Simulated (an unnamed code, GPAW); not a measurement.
# BN in line between two Na chains: current against bias, fitted and tested on a withheld row

System: BN in line between two Na chains, 14 Na, 1 B and 1 N in the cell. Cell as run: a = 9.000, b = 9.000, c = 48.625 Å, angles 90.0, 90.0, 90.0°, 16 atoms.

Method: unnamed-code plane waves; relaxation of the junction with the lead ends held; GPAW LCAO, PAW setups; Landauer transmission from Green's functions with principal layers (ASE), zero bias (GPAW 26.7.0). Settings shared by all rows: DZP basis, PBE, grid spacing 0.18 Å, smearing width 0.1 eV, energies (-2, 2, 0.025) eV, broadening 0.0001 eV, 1×1×2 SCF mesh, 9 k-points along the leads, period 13.2 Å, temperature 300 K. The currents use the zero-bias T(E) throughout, which holds only while the bias is small against the distance to the nearest feature.

Current through one cell, from the zero-bias transmission. not self-consistent under bias; the bias window is split evenly.

Results; the value marked ? is withheld:

```tsv
bias (V)	current (μA)
0.1	0.699
0.2	1.402
0.5	3.503
1	?
1.5	8.120
2	10.538
```

Q: Choose a law, fit it, and give the withheld current (bias = 1 V).

**Law.** With a transmission fixed at zero bias and a window split evenly, the current is odd in the bias: the first term is the conductance and the next ones follow the change of the transmission across the window. In symbols, I = c1 V + c3 V³ + c5 V⁵, with current in μA.

**Fit.** Least squares on 5 rows gives c1 = 7.25378, c3 = -1.23049 and c5 = 0.18356.

```tsv
bias (V)	computed	fit	computed − fit
0.1	0.699	0.7241	-0.0251
0.2	1.402	1.4410	-0.0390
0.5	3.503	3.4788	0.0242
1.5	8.120	8.1217	-0.0017
2	10.538	10.5376	0.0004
```

In this fit the linear term is a conductance of 0.0936 G₀ (G₀ = 77.48 μS).

**Prediction.** At bias = 1 V the law predicts 6.2068 μA. The computed value is 5.243 μA, 0.9638 below the prediction (15.5 % of it). The row lies between fitted rows, so this is an interpolation. The miss is 41 times the rms residual of the fit, 0.0234.

So the prediction fails: the law follows the fitted rows but not this one.

Run time: 3.2 min on 1 thread of Arm Neoverse V1, shared host (GPAW, transmission, PBE, LCAO, Na14BN, 16 atoms, k-mesh 1×1×2, basis dzp, transverse mesh 1×1).

[Logs are printed without paths, hosts, clocks, repeated set-up lines and the standing remarks that a program may print on its own settings, such as how far it seeks lower states.]

[Hosts, paths, dates, database ids (printed as entryN), source tags and the programs' standing remarks are cut or masked in the printed files.]
